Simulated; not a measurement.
# Scatterers in a linear Zn chain

Aim: how strongly do single defects scatter electrons in this chain?

Main program and level: unnamed code; DFT LDA, plane waves, PAW; relaxation of a chain's period, in the first sound run; inputs show where later runs differ.

**1. Starting point**

The cell holds 1 atom: 1 Zn. Cell: a = 7.500 Å, b = 7.500 Å, c = 2.269 Å, α = 90.0°, β = 90.0°, γ = 90.0°. Vacuum lies along a and b. The structure's axis is c.

**2. The relaxed wire**

Band widths follow the bond lengths, so the chain is relaxed first. The atoms and the third cell vector are free; the box across stays fixed as vacuum. Moments are seeded so that a magnetic state can form if it lies lower. A Fermi-Dirac smearing is set since the result may be a metal. The pressure printed is a third of the stress's trace over the whole box, vacuum included; only the stress along the axis is relaxed.

The input, input.yaml:

```yaml
crystal:
  lattice:
    - [7.5, 0.0, 0.0]
    - [0.0, 7.5, 0.0]
    - [0.0, 0.0, 2.2692]
  atoms:
    - { symbol: Zn, position: [0.5, 0.5, 0.0], spin: 0.5 }
magnetization:
  spin_polarized: true
kpoints:
  mp_grid: { grid: [1, 1, 36] }
scf:
  occupations: { method: fermi_dirac, width: 0.05 }
hamiltonian:
  xc: lda
relax:
  cell: { fix: [a, b, alpha, beta, gamma] }
  max_steps: 60
```

The run is started by

```bash
> dft run input.yaml --threads 4 --pin off --max-ram 8192MiB --backend cpu --events-out ev --progress --plain --runs-dir out
```

Numbers of over 12 decimals in the logs are rounded to 6 here.

Log:

```text
Engine: dft, x86_64-unknown-linux-gnu
Pseudopotentials: kind: paw
Pseudopotential: Zn, paw, valence charge 12, recommended cutoff 420 eV (normal), Zn.paw
Functional definition: SPW92
  exchange = slater_x
  correlation = pw_c
Crystal: 1 atoms, lattice volume = 127.643 Å³
Basis set: ecut = 420 eV, 2511 PW (Γ)
Bands: 11, of which v1, the nominal top of the filled ones, is band 6 counted from 1 (5 counted from 0)
Symmetry: 16 space group operations
Space group: P4/mmm (ITA 123), of the structure as read, at distance tolerance 5.0e-5 Å
Magnetic group: BNS 123.339 (UNI 999), of the structure as read, at distance tolerance 5.0e-5 Å
k-points: 19 of 36
Non-local potential: Zn, projectors of the file, l = 0: 2, l = 1: 2, l = 2: 3, l = 3: 1
PAW form: soft (Blöchl's): semilocal exchange-correlation on the pseudo side does not see the compensation charge
PAW frozen core: Zn, regenerated for the run's functional, and the local potential with it (the file was generated under x = pbe(κ = 0.804, μ = 0.219515), c = pbe(β = 0.066725))
PAW one-centre angular grid: Zn, 590 points (default); XC on 64 Gauss nodes
Initial density: superposition of atomic densities (neutral atoms: chi_scale 0, normalization atom)
Starting moments: Σ|m| = 0.5 μB on 1 of 1 site
Initial wavefunctions: pseudopotential atomic-orbital guess
Functional: x = slater, c = lda
iter 1 solved again at ethr=2.45e-3 eV; its pass at ethr=3.10e-3 eV (dr2=2.95e-1 eV) is discarded
SCF iter   1: F=—  HF=-3244.779477 eV  |F-HF|=—  |Δ(HF+E_count)|=         —  Δρ=2.55e-2 (↑2.55e-2 ↓1.61e-2)  dr2=3.02e-1  dr2_m=4.53e-1  M=0.081 μB ∫|m|=0.081 μB  β_m=0.30  ethr=2.45e-3  ⟨swp⟩=1.0  Hψ=3356  notcnv=0
preconditioner: auto → LDOS  [metal: Δε(μ)=0.035 eV  Ē_g=11.443 eV  σ=0.050 eV  W_gap=0.17  n_scr=12 (ndim 8)  ℏωp=11.4 eV  f_vac=0.694  D(μ)=1.47/eV (n_scr^D=8)]
spin=Collinear: LDOS preconditioning applied to the charge; magnetization (m = ρ↑ − ρ↓) channel mixes plain (no charge-response kernel on spin).
SCF iter   2: F=—  HF=-3244.748009 eV  |F-HF|=—  |Δ(HF+E_count)|=   3.15e-2  Δρ=1.60e-2 (↑1.60e-2 ↓1.37e-2)  dr2=1.54e-1  dr2_m=2.30e-1  M=0.080 μB ∫|m|=0.080 μB  β_m=0.30  ethr=2.45e-3  ⟨swp⟩=2.1  Hψ=566  notcnv=0
SCF iter   3: F=—  HF=-3244.721106 eV  |F-HF|=—  |Δ(HF+E_count)|=   2.69e-2  Δρ=1.07e-2 (↑1.07e-2 ↓1.01e-2)  dr2=4.00e-2  dr2_m=1.17e-1  M=0.091 μB ∫|m|=0.091 μB  β_m=0.30  ethr=1.28e-3  ⟨swp⟩=1.3  Hψ=723  notcnv=0  defer=4
SCF iter   4: F=—  HF=-3244.718538 eV  |F-HF|=—  |Δ(HF+E_count)|=   2.57e-3  Δρ=7.73e-3 (↑7.03e-3 ↓7.73e-3)  dr2=5.43e-3  dr2_m=5.98e-2  M=0.081 μB ∫|m|=0.081 μB  β_m=0.30  ethr=3.33e-4  ⟨swp⟩=2.1  Hψ=567  notcnv=0  defer=6
SCF iter   5: F=—  HF=-3244.725123 eV  |F-HF|=—  |Δ(HF+E_count)|=   6.59e-3  Δρ=5.20e-3 (↑5.20e-3 ↓5.01e-3)  dr2=2.50e-4  dr2_m=3.05e-2  M=0.077 μB ∫|m|=0.077 μB  β_m=0.30  ethr=4.53e-5  ⟨swp⟩=2.1  Hψ=576  notcnv=0  defer=10
SCF iter   6: F=—  HF=-3244.726605 eV  |F-HF|=—  |Δ(HF+E_count)|=   1.48e-3  Δρ=3.66e-3 (↑3.66e-3 ↓3.62e-3)  dr2=1.52e-4  dr2_m=1.55e-2  M=0.076 μB ∫|m|=0.076 μB  β_m=0.30  ethr=2.08e-6  ⟨swp⟩=1.6  Hψ=507  notcnv=0  defer=10
SCF iter   7: F=—  HF=-3244.727473 eV  |F-HF|=—  |Δ(HF+E_count)|=   8.68e-4  Δρ=2.63e-3 (↑2.63e-3 ↓2.57e-3)  dr2=2.64e-5  dr2_m=7.90e-3  M=0.074 μB ∫|m|=0.074 μB  β_m=0.30  ethr=1.27e-6  ⟨swp⟩=2.9  Hψ=641  notcnv=0  defer=10
SCF iter   8: F=—  HF=-3244.727856 eV  |F-HF|=—  |Δ(HF+E_count)|=   3.83e-4  Δρ=1.86e-3 (↑1.86e-3 ↓1.85e-3)  dr2=3.26e-6  dr2_m=4.03e-3  M=0.073 μB ∫|m|=0.073 μB  β_m=0.30  ethr=2.20e-7  ⟨swp⟩=2.6  Hψ=625  notcnv=0  defer=10
Mixer restart at iter 8: flushing history
spin-set hold released at iteration 8 (site moments contracting): the magnetisation degrees of freedom join the quasi-Newton model from the next iteration; the mixer history was flushed
SCF iter   9: F=—  HF=-3244.728055 eV  |F-HF|=—  |Δ(HF+E_count)|=   1.99e-4  Δρ=1.33e-3 (↑1.33e-3 ↓1.32e-3)  dr2=1.74e-6  dr2_m=2.05e-3  M=0.073 μB ∫|m|=0.073 μB  β_m=0.65  ethr=2.72e-8  ⟨swp⟩=2.0  Hψ=631  notcnv=0  defer=11
SCF iter  10: F=—  HF=-3244.728268 eV  |F-HF|=—  |Δ(HF+E_count)|=   2.13e-4  Δρ=1.22e-5 (↑1.22e-5 ↓7.90e-6)  dr2=1.91e-7  dr2_m=5.39e-8  M=0.072 μB ∫|m|=0.074 μB  β_m=0.82  ethr=1.45e-8  ⟨swp⟩=2.4  Hψ=660  notcnv=0  defer=12
SCF iter  11: F=—  HF=-3244.728268 eV  |F-HF|=—  |Δ(HF+E_count)|=   2.82e-7  Δρ=9.16e-6 (↑9.16e-6 ↓8.08e-6)  dr2=2.05e-7  dr2_m=8.00e-9  M=0.072 μB ∫|m|=0.074 μB  β_m=0.83  ethr=8.33e-10  ⟨swp⟩=4.2  Hψ=1280  notcnv=0
SCF iter  12: F=—  HF=-3244.728268 eV  |F-HF|=—  |Δ(HF+E_count)|=   1.11e-7  Δρ=1.09e-5 (↑1.03e-5 ↓1.09e-5)  dr2=3.23e-7  dr2_m=4.18e-9  M=0.072 μB ∫|m|=0.074 μB  β_m=0.63  ethr=1.59e-9  ⟨swp⟩=2.0  Hψ=631  notcnv=0  defer=21
SCF iter  13: F=—  HF=-3244.728268 eV  |F-HF|=—  |Δ(HF+E_count)|=   1.51e-7  Δρ=1.98e-6 (↑1.98e-6 ↓1.50e-6)  dr2=2.59e-9  dr2_m=3.30e-9  M=0.072 μB ∫|m|=0.075 μB  β_m=0.81  ethr=8.33e-10  ⟨swp⟩=2.2  Hψ=1429  notcnv=0
SCF iter  14: F=—  HF=-3244.728268 eV  |F-HF|=—  |Δ(HF+E_count)|=   5.93e-8  Δρ=1.42e-6 (↑1.35e-6 ↓1.42e-6)  dr2=1.77e-10  dr2_m=2.17e-9  M=0.073 μB ∫|m|=0.075 μB  β_m=0.91  ethr=2.16e-11  ⟨swp⟩=3.8  Hψ=1066  notcnv=0
SCF iter  15: F=—  HF=-3244.728268 eV  |F-HF|=—  |Δ(HF+E_count)|=   3.51e-8  Δρ=1.14e-6 (↑1.09e-6 ↓1.14e-6)  dr2=1.04e-10  dr2_m=1.44e-9  M=0.073 μB ∫|m|=0.075 μB  β_m=0.95  ethr=1.47e-12  ⟨swp⟩=3.4  Hψ=1053  notcnv=0
SCF iter  16: F=—  HF=-3244.728268 eV  |F-HF|=—  |Δ(HF+E_count)|=   6.52e-8  Δρ=2.47e-7 (↑2.47e-7 ↓2.33e-7)  dr2=4.12e-10  dr2_m=2.27e-11  M=0.075 μB ∫|m|=0.077 μB  β_m=0.98  ethr=1.00e-12  ⟨swp⟩=4.0  Hψ=1237  notcnv=0
SCF iter  17: F=-3244.728268 eV  HF=-3244.728268 eV  |F-HF|=2.27e-11  |Δ(HF+E_count)|=  5.08e-10  Δρ=1.01e-7 (↑8.39e-8 ↓1.01e-7)  dr2=2.23e-11  dr2_m=4.66e-12  M=0.075 μB ∫|m|=0.077 μB  ethr=1.00e-12  ⟨swp⟩=2.4  Hψ=820  notcnv=0
SCF 1 converged in 17 iterations: F = -3244.728268 eV  dr2 = 2.23e-11
  greatest PAW one-centre occupation: 0.986 electrons in one spin orbital (limit 2), on the Zn atom at site 0 (counted from 0), in its partial waves of l = 2
relax step   1: F+E_penalty+E_count = -3244.72826828 eV  Δ(F+E_penalty+E_count) = +0.000e0 eV  max|allowed force component| = 0.000e0 eV/Å  Δτ_max = 0.0000 Å  P = +0.830 GPa  Ω = 127.643 Å³  fix = [a, b, alpha, beta, gamma]  reactions: a -0.006, b -0.006 GPa  (17 SCF iters, dr2 threshold 1.00e-7 eV, accepted)
Crystal: 1 atoms, lattice volume = 130.175 Å³
Basis set: ecut = 420 eV, 2527 PW (Γ)
Initial density: handed on by an earlier stage of this run
[...]
iter 7 did not close the SCF: its close was put off for a magnetic moment that had not settled (scf_convergence_deferred on its scf_iter line)
SCF iter   7: F=-3244.793397 eV  HF=-3244.793397 eV  |F-HF|=9.36e-10  |Δ(HF+E_count)|=   3.03e-6  Δρ=6.64e-7 (↑3.91e-7 ↓6.64e-7)  dr2=1.86e-9  dr2_m=9.56e-11  M=-0.000 μB ∫|m|=0.000 μB  β_m=0.93  ethr=4.47e-10  ⟨swp⟩=4.9  Hψ=1379  notcnv=0
SCF iter   8: F=-3244.793397 eV  HF=-3244.793397 eV  |F-HF|=2.73e-12  |Δ(HF+E_count)|=  2.46e-11  Δρ=4.21e-8 (↑4.21e-8 ↓1.55e-8)  dr2=3.04e-12  dr2_m=7.06e-13  M=-0.000 μB ∫|m|=0.000 μB  ethr=1.55e-11  ⟨swp⟩=1.2  Hψ=1249  notcnv=0
WARN: the starting moments were not kept: the SCF closed with an absolute magnetisation of 8.8e-7 μB, where they sum to 0.5 μB in size (1 site). That is at most 0.1 of that sum. Measured as dr2_m measures the in/out step, that magnetisation stands 1.0e-13 eV from none, at or under the dr2_threshold of 1.0e-7 eV: it is no larger than a step whose dr2_m would equal this threshold. The system may hold no moment; this SC [...]
SCF 3 converged in 8 iterations: F = -3244.793397 eV  dr2 = 3.04e-12
relax step   3: F+E_penalty+E_count = -3244.79339731 eV  Δ(F+E_penalty+E_count) = -3.282e-2 eV  max|allowed force component| = 0.000e0 eV/Å  Δτ_max = 0.0000 Å  P = +0.138 GPa  Ω = 135.091 Å³  energy of the carried Pulay correction = -2.001e-4 eV  fix = [a, b, alpha, beta, gamma]  reactions: a -0.056, b -0.056 GPa  (8 SCF iters, dr2 threshold 1.00e-7 eV, accepted)
[...]
relax step   4: F+E_penalty+E_count = -3244.79632092 eV  Δ(F+E_penalty+E_count) = -2.924e-3 eV  max|allowed force component| = 0.000e0 eV/Å  Δτ_max = 0.0000 Å  P = -0.122 GPa  Ω = 138.700 Å³  energy of the carried Pulay correction = -2.929e-4 eV  fix = [a, b, alpha, beta, gamma]  reactions: a -0.067, b -0.067 GPa  (9 SCF iters, dr2 threshold 1.00e-7 eV, accepted)
[...]
relax step   5: F+E_penalty+E_count = -3244.79722677 eV  Δ(F+E_penalty+E_count) = -9.058e-4 eV  max|allowed force component| = 0.000e0 eV/Å  Δτ_max = 0.0000 Å  P = -0.049 GPa  Ω = 137.599 Å³  energy of the carried Pulay correction = -2.649e-4 eV  fix = [a, b, alpha, beta, gamma]  reactions: a -0.064, b -0.064 GPa  (8 SCF iters, dr2 threshold 1.00e-7 eV, accepted)
Initial wavefunctions: pseudopotential atomic-orbital guess (no wavefunctions were taken with the density)
iter 1 solved again at ethr=1.33e-6 eV; its pass at ethr=3.10e-3 eV (dr2=1.60e-4 eV) is discarded
SCF iter   1: F=—  HF=-3244.794775 eV  |F-HF|=—  |Δ(HF+E_count)|=         —  Δρ=1.88e-4 (↑1.88e-4 ↓1.88e-4)  dr2=7.61e-6  dr2_m=4.88e-12  M=0.000 μB ∫|m|=0.000 μB  β_m=0.30  ethr=1.33e-6  ⟨swp⟩=2.8  Hψ=3688  notcnv=0
preconditioner: auto → none  [insulator: Δε(μ)=0.299 eV  Ē_g=11.022 eV  σ=0.050 eV  W_gap=0.82  n_scr=12 (ndim 8)  ℏωp=11.0 eV  f_vac=0.709  D(μ)=1.03/eV (n_scr^D=4)  ε∞_Penn≈2.0]
SCF iter   2: F=—  HF=-3244.795980 eV  |F-HF|=—  |Δ(HF+E_count)|=   1.20e-3  Δρ=1.31e-4 (↑1.31e-4 ↓1.31e-4)  dr2=2.30e-6  dr2_m=3.55e-12  M=0.000 μB ∫|m|=0.000 μB  β_m=0.44  ethr=6.34e-8  ⟨swp⟩=2.0  Hψ=476  notcnv=0
SCF iter   3: F=—  HF=-3244.797362 eV  |F-HF|=—  |Δ(HF+E_count)|=   1.38e-3  Δρ=5.08e-5 (↑5.08e-5 ↓5.08e-5)  dr2=6.29e-7  dr2_m=1.65e-12  M=0.000 μB ∫|m|=0.000 μB  β_m=0.59  ethr=1.92e-8  ⟨swp⟩=2.7  Hψ=794  notcnv=0
SCF iter   4: F=—  HF=-3244.797658 eV  |F-HF|=—  |Δ(HF+E_count)|=   2.96e-4  Δρ=2.06e-5 (↑2.06e-5 ↓2.06e-5)  dr2=2.25e-7  dr2_m=7.76e-13  M=0.000 μB ∫|m|=0.000 μB  β_m=0.66  ethr=5.24e-9  ⟨swp⟩=2.1  Hψ=672  notcnv=0
SCF iter   5: F=—  HF=-3244.797725 eV  |F-HF|=—  |Δ(HF+E_count)|=   6.75e-5  Δρ=1.85e-6 (↑1.85e-6 ↓1.84e-6)  dr2=1.20e-8  dr2_m=2.10e-13  M=0.000 μB ∫|m|=0.000 μB  β_m=0.73  ethr=1.87e-9  ⟨swp⟩=2.1  Hψ=674  notcnv=0
SCF iter   6: F=—  HF=-3244.797725 eV  |F-HF|=—  |Δ(HF+E_count)|=   3.00e-7  Δρ=2.03e-7 (↑2.03e-7 ↓1.98e-7)  dr2=1.35e-10  dr2_m=7.51e-14  M=0.000 μB ∫|m|=0.000 μB  β_m=0.83  ethr=1.00e-10  ⟨swp⟩=2.6  Hψ=648  notcnv=0
SCF iter   7: F=—  HF=-3244.797725 eV  |F-HF|=—  |Δ(HF+E_count)|=   5.35e-9  Δρ=2.78e-8 (↑2.78e-8 ↓2.62e-8)  dr2=1.38e-11  dr2_m=2.02e-14  M=0.000 μB ∫|m|=0.000 μB  β_m=0.91  ethr=1.13e-12  ⟨swp⟩=2.3  Hψ=534  notcnv=0
SCF iter   8: F=-3244.797725 eV  HF=-3244.797725 eV  |F-HF|=1.82e-12  |Δ(HF+E_count)|=  7.55e-11  Δρ=4.10e-9 (↑4.10e-9 ↓3.46e-9)  dr2=2.93e-13  dr2_m=4.43e-15  M=0.000 μB ∫|m|=0.000 μB  ethr=1.00e-12  ⟨swp⟩=4.9  Hψ=1330  notcnv=0
the starting moments were not kept: the SCF closed with an absolute magnetisation of 2.8e-7 μB, where they sum to 0.5 μB in size (1 site). That is at most 0.1 of that sum. Measured as dr2_m measures the in/out step, that magnetisation stands 4.9e-15 eV from none, at or under the dr2_threshold of 1.0e-11 eV: it is no larger than a step whose dr2_m would equal this threshold.
SCF 6 converged in 8 iterations: F = -3244.797725 eV  dr2 = 2.93e-13
relax step   6: F+E_penalty+E_count = -3244.79772543 eV  Δ(F+E_penalty+E_count) = -4.987e-4 eV  max|allowed force component| = 0.000e0 eV/Å  Δτ_max = 0.0000 Å  P = -0.044 GPa  Ω = 137.599 Å³  fix = [a, b, alpha, beta, gamma]  reactions: a -0.062, b -0.062 GPa  stress off target by 8.75e-3 GPa on what of the cell is left free  SCF on the basis re-selected at this cell (its energy is not comparable with the rows above)  (8 SCF iters)
basis re-selected at this cell: Δ(F+E_penalty+E_count) = -4.987e-4 eV, ΔP = +0.005 GPa vs the last step (what re-selecting the basis moved, of the pressure what is left beyond the Pulay correction that the steps carried, after the strain that the cell walked since its last selection, with what the two solves' SCF thresholds leave and, on support functions, any second-order correction that the steps lacked; it is no measure of the basis error at this ecutwfc). The dense FFT grid was sized anew with the basis: this SCF ran on 54×54×18 points, the steps before it on 54×54×16, so part of this shift can come from that change (see relax.cell in the input reference). [rest of the remark cut]
SCF converged after 8 iterations
Magnetization: 0.0000 μB (6.0000 up, 6.0000 down)
Absolute magnetization: 0.0000 μB (∫|ρ↑−ρ↓|, with the PAW one-centre terms)
Spin contamination: 0.0000 ħ² per cell (⟨S²⟩ above its minimum at these occupations)
Per-site moments (μB) at R_I (Å): [(2.544559867600968e-8, 1.009056)]
Free energy (F): -3244.797725 eV
Harris-Foulkes:  -3244.797725 eV  (|F-HF|=1.82e-12)
Internal energy: -3244.788202 eV  (E = F + TS)
E sigma→0 (E₀):  -3244.792964 eV
Entropy (-TS):   -0.009524 eV (-9.524 meV/atom)
Fermi energy:    -1.226149 eV
--- Per-component energies (eV) ---
  E_band       = -100.074163
  E_kinetic    = 130.459613
  E_local      = -3288.002206  (includes V_loc(G=0)·N_el)
  E_nonlocal   = 613.901677
  E_hartree    = 1443.971763
  E_xc         = -133.932318
  E_vxc        = -51.258508  (∫ρ·V_xc dr)
  E_paw        = -1753.277751  (= ΣΔE_a)
  E_vpaw       = -393.117945  (= ΣTr[D̂ρ^β])
  E_aug_tail   = -0.000352  (compensation charges beyond the density's cutoff)
  E_ewald      = -259.465769
  E_core_change = 1.557141  (= ΣΔE_core)
  E_smearing   = -0.009524  (= −TS)
  E_closure    = 0.000000  (closes the sum)
  Σ components = -3244.797725   (vs F -3244.797725, Δ=0.00e0)
--- Forces (eV/Å), atoms counted from 1 ---
  atom   1  Zn     0.00000000     0.00000000     0.00000000
  max |Σ_I F_I| component: 0.00e0 eV/Å
--- Stress (GPa, compression-positive) ---
       -0.062187       0.000000       0.000000
        0.000000      -0.062187       0.000000
        0.000000       0.000000      -0.008748
  P = ⅓ Tr σ = -0.0444 GPa (-0.444 kbar)
--- Relaxed structure (5 steps of the walk, 5 accepted, 1 SCFs on fresh bases) ---
  F+E_penalty+E_count = -3244.79772543 eV   max|allowed force component| = 0.000e0 eV/Å   (the final SCF, on the basis selected at the relaxed cell)
  cell:  # Å, volume = 137.5985 Å³
    - [7.5, 0.0, 0.0]
    - [0.0, 7.5, 0.0]
    - [0.0, 0.0, 2.446196]
  atoms:
    - { symbol: Zn, position: [0.5, 0.5, 0.0] }
```

Wall time 5.4 s (4 threads of Intel Xeon Platinum 8488C (Sapphire Rapids), shared host); peak memory 0.44 GiB; 16 s of CPU time.

Relaxation path:

| step | energy less that of the first step (eV) | largest force component (eV/Å) | pressure (GPa) | volume (Å³) |
| --- | --- | --- | --- | --- |
| 1 | 0.0000 | 0.0000 | 0.83 | 127.64 |
| 2 | -0.0323 | 0.0000 | 0.54 | 130.18 |
| 3 | -0.0651 | 0.0000 | 0.14 | 135.09 |
| 4 | -0.0681 | 0.0000 | -0.12 | 138.70 |
| 5 | -0.0690 | 0.0000 | -0.05 | 137.60 |
| 6* | -0.0695 | 0.0000 | -0.04 | 137.60 |

Relaxation steps marked * repeat the geometry before them on a plane-wave basis chosen anew for their cell, so energy and pressure can jump there.

| cell as run | before | after | change |
| --- | --- | --- | --- |
| c (Å) | 2.269 | 2.446 | +7.8 % |

Final coordinates:

```xyz
1
Lattice="7.5000 0.0000 0.0000 0.0000 7.5000 0.0000 0.0000 0.0000 2.4462" Properties=species:S:1:pos:R:3
Zn    3.7500    3.7500    0.0000
```

Numbers from this step:

```yaml
energy_at_zero_smearing: -3244.7930 eV
cell_length_along_the_wire: 2.446 Å
```

The cell's length comes to 2.446 Å with no moment.

(Part 1 of 5 ends here.)

[Logs are printed without paths, hosts, clocks, repeated set-up lines and the standing remarks that a program may print on its own settings, such as how far it seeks lower states.]

[Hosts, paths, dates, database ids (printed as entryN), source tags and the programs' standing remarks are cut or masked in the printed files.]
